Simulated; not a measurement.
# Minibands of GaN/AlN superlattices, part 7 of 7

Aim: gap, minibands and decay constants of GaN/AlN superlattices of several periods. The crystals are GaN zinc blende(001) and AlN zinc blende(001), on a common net of side 3.217 Å (+0.0 % and +3.4 % against typed lattice constants near PBE's). Layer spacings come from each crystal relaxed along the normal on that net, and the joins take bond lengths estimated from both crystals. The stacks are then relaxed. The first steps treat the bulk crystals alone.

PBE DFT, plane waves, PAW files (the session's first sound run).

So far, gap on path (eV): step 3 (the bulk crystal and its band edges, strain 0, crystal GaN zinc blende(001)) 1.54; step 16 (band edges of the superlattice, atomic layers of each crystal 8×8, k-mesh 8×8×2) 2.26; step 19 (band edges of the superlattice, atomic layers of each crystal 10×10, k-mesh …) 2.15; step 22 (band edges of the superlattice, atomic layers of each crystal 12×12, k-mesh …) 2.06; step 25 (band edges of the superlattice, atomic layers of each crystal 16×16, k-mesh …) 1.92.

## Step 28: Band edges of the superlattice, atomic layers of each crystal 20×20, k-mesh 8×8×2

Another period, with its own band edges.

The input, input.yaml:

```yaml
crystal:
  lattice:
    - [3.2173358544, 0.0, 0.0]
    - [0.0, 3.2173358544, 0.0]
    - [0.0, 0.0, 43.9065922745]
  atoms:
    - { symbol: "N", position: [0.5, 0.0, -0.000658255] }
    - { symbol: Ga, position: [0.5, 0.5, 0.0254959901] }
    - { symbol: "N", position: [0.0, 0.5, 0.0514512065] }
    - { symbol: Ga, position: [0.0, 0.0, 0.0773423096] }
    - { symbol: "N", position: [0.5, 0.0, 0.1032364738] }
    - { symbol: Ga, position: [0.5, 0.5, 0.1291336855] }
    - { symbol: "N", position: [0.0, 0.5, 0.1550283274] }
    - { symbol: Ga, position: [0.0, 0.0, 0.1809222896] }
    - { symbol: "N", position: [0.5, 0.0, 0.2068151742] }
    - { symbol: Ga, position: [0.5, 0.5, 0.2327070179] }
    - { symbol: "N", position: [0.0, 0.5, 0.2585982792] }
    - { symbol: Ga, position: [0.0, 0.0, 0.2844879697] }
    - { symbol: "N", position: [0.5, 0.0, 0.3103776359] }
    - { symbol: Ga, position: [0.5, 0.5, 0.3362651835] }
    - { symbol: "N", position: [0.0, 0.5, 0.3621532546] }
    - { symbol: Ga, position: [0.0, 0.0, 0.3880389625] }
    - { symbol: "N", position: [0.5, 0.0, 0.413926269] }
    - { symbol: Ga, position: [0.5, 0.5, 0.4398072966] }
    - { symbol: "N", position: [0.0, 0.5, 0.46568414] }
    - { symbol: Ga, position: [0.0, 0.0, 0.4916228773] }
    - { symbol: "N", position: [0.5, 0.0, 0.5177609606] }
    - { symbol: Al, position: [0.5, 0.5, 0.5415671686] }
    - { symbol: "N", position: [0.0, 0.5, 0.5656254826] }
    - { symbol: Al, position: [0.0, 0.0, 0.5897359027] }
    - { symbol: "N", position: [0.5, 0.0, 0.6138449359] }
    - { symbol: Al, position: [0.5, 0.5, 0.6379525269] }
    - { symbol: "N", position: [0.0, 0.5, 0.6620630128] }
    - { symbol: Al, position: [0.0, 0.0, 0.686172812] }
    - { symbol: "N", position: [0.5, 0.0, 0.7102845077] }
    - { symbol: Al, position: [0.5, 0.5, 0.7343958452] }
    - { symbol: "N", position: [0.0, 0.5, 0.7585090173] }
    - { symbol: Al, position: [0.0, 0.0, 0.7826220991] }
    - { symbol: "N", position: [0.5, 0.0, 0.80673686] }
    - { symbol: Al, position: [0.5, 0.5, 0.8308518835] }
    - { symbol: "N", position: [0.0, 0.5, 0.8549682138] }
    - { symbol: Al, position: [0.0, 0.0, 0.8790857433] }
    - { symbol: "N", position: [0.5, 0.0, 0.9032025957] }
    - { symbol: Al, position: [0.5, 0.5, 0.9273226032] }
    - { symbol: "N", position: [0.0, 0.5, 0.9514460145] }
    - { symbol: Al, position: [0.0, 0.0, 0.9755196225] }
kpoints:
  mp_grid: { grid: [8, 8, 2] }
  band_path: { path: [VBM, CBM], npoints: 24 }
scf:
  occupations: { method: fixed }
  max_iter: 120
hamiltonian:
  xc: pbe
output:
  eigenvalues: true
  write_potential: true
  write_density: true
  volumetric_format: npy
```

Launch:

```
dft run input.yaml --threads 8 --pin off --max-ram 20480MiB --backend cpu --events-out ev --progress --plain --runs-dir out
```

Numbers of over 12 decimals in the logs are rounded to 6 here.

The program printed:

```text
[...]
Crystal: 40 atoms, lattice volume = 454.488 Å³
Basis set: ecut = 420 eV, 8891 PW (Γ)
Bands: 170, of which v1, the nominal top of the filled ones, is band 130 counted from 1 (129 counted from 0)
Symmetry: 4 space group operations
[...]
k-points: 50 of 128
[...]
--- Band table (eV; the first three rows and the last of 50) ---
  k-point 0: bands = [... 126 lower, 8.0205, 8.0956, 8.1752, 8.1752, 9.9992, 10.5224, 10.8071, 11.0717, ... 36 higher]
  k-point 1: bands = [... 126 lower, 8.0206, 8.0845, 8.1753, 8.1753, 10.0019, 10.5117, 10.8093, 11.0955, ... 36 higher]
  k-point 2: bands = [... 126 lower, 7.9871, 7.9924, 8.0251, 8.1348, 10.7972, 11.0854, 11.3328, 11.5075, ... 36 higher]
  k-point 49: bands = [... 126 lower, 5.9572, 5.9572, 5.9602, 5.9768, 11.0922, 11.1145, 11.3996, 11.4265, ... 36 higher]
[key lines of the parts left out:]
SCF converged after 7 iterations
Free energy (F): -50920.834831 eV
Fermi energy:    8.175330 eV
```

Elapsed: 7 min, on 8 threads of Arm Neoverse V2, shared host; peak memory 5.3 GiB; 55 min of CPU time.

The searched edges give 1.82 eV, as on the mesh.

Between step 7 and this run (40 atoms and atomic layers of each crystal 20×20) the value for the gap on path moves from 2.57 eV to 1.82 eV.

## Step 29: Minibands and complex bands along the stacking, atomic layers of each crystal 20×20, k-mesh 8×8×2

This step: PBE DFT, plane waves, PAW files; complex bands by layer matching along the plane's normal.

The whole cell is now the period, so open channels are minibands and Im kz is the decay through the stack.

input.yaml, as its differences from that of step 28:

```diff
@@ -48,3 +48,2 @@
   mp_grid: { grid: [8, 8, 2] }
-  band_path: { path: [VBM, CBM], npoints: 24 }
 scf:
@@ -56,4 +55,6 @@
   eigenvalues: true
-  write_potential: true
-  write_density: true
-  volumetric_format: npy
+  transmission:
+    leads: [[0, 0]]
+    kpoints: [[0.0, 0.0], [0.5, 0.0]]
+    e_range: [-1.5, 3.32]
+    de: 0.07
```

The program printed:

```text
[...]
Crystal: 40 atoms, lattice volume = 454.488 Å³
Basis set: ecut = 420 eV, 8891 PW (Γ)
Bands: 170, of which v1, the nominal top of the filled ones, is band 130 counted from 1 (129 counted from 0)
Symmetry: 4 space group operations
[...]
k-points: 50 of 128
[...]
k-point 2: bands = [... 126 lower, 7.9871, 7.9924, 8.0251, 8.1348, 10.7972, 11.0854, 11.3328, 11.5075, ... 36 higher]
  k-point 49: bands = [... 126 lower, 5.9572, 5.9572, 5.9602, 5.9768, 11.0922, 11.1145, 11.3996, 11.4265, ... 36 higher]
--- Transmission ---
  basis      : 89 plane waves across, 55 finite elements along
  points     : 2, as listed
[...]
channels       : 0.000000e0 a spin
[...]
slowest decay  : 0.1807 /Å at (0.0000, 0.0000)
[key lines of the parts left out:]
SCF converged after 7 iterations
Free energy (F): -50920.834831 eV
Fermi energy:    8.175330 eV
```

Elapsed: 78 s, on 8 threads; peak memory 4.8 GiB.

At the listed wavevectors the last open channel is at -0.45 eV and the next at +2.91 eV on the grid, wider than the gap, since narrow bands can fall between grid energies. At +0.88 eV, the grid energy nearest the filling level (the middle of the gap on the SCF mesh), the slowest state at the listed wavevectors decays with κ = 0.181 Å⁻¹, its amplitude falling by e over 5.5 Å.

## Step 30: Outcome

```yaml
gap_2_2_layers: 2.57 eV
gap_4_4_layers: 2.45 eV
gap_6_6_layers: 2.39 eV
gap_8_8_layers: 2.26 eV
gap_10_10_layers: 2.15 eV
gap_12_12_layers: 2.06 eV
gap_16_16_layers: 1.92 eV
gap_20_20_layers: 1.82 eV
least_decay_at_plus_1p30_ev_listed_points_2_2_layers: 0.217 Å⁻¹
least_decay_at_plus_1p22_ev_listed_points_4_4_layers: 0.186 Å⁻¹
least_decay_at_plus_1p22_ev_listed_points_6_6_layers: 0.187 Å⁻¹
least_decay_at_plus_1p14_ev_listed_points_8_8_layers: 0.184 Å⁻¹
least_decay_at_plus_1p09_ev_listed_points_10_10_layers: 0.184 Å⁻¹
least_decay_at_plus_1p02_ev_listed_points_12_12_layers: 0.182 Å⁻¹
least_decay_at_plus_0p95_ev_listed_points_16_16_layers: 0.182 Å⁻¹
least_decay_at_plus_0p88_ev_listed_points_20_20_layers: 0.181 Å⁻¹
```

In words: The gap is smallest for 20+20 layers and largest for 2+2, a spread of 0.75 eV (1.82 to 2.57 eV). Both layers differ between these two. A semilocal functional narrows gaps.

[Logs are printed without paths, hosts, clocks, repeated set-up lines and the standing remarks that a program may print on its own settings, such as how far it seeks lower states.]

[Hosts, paths, dates, database ids (printed as entryN), source tags and the programs' standing remarks are cut or masked in the printed files.]
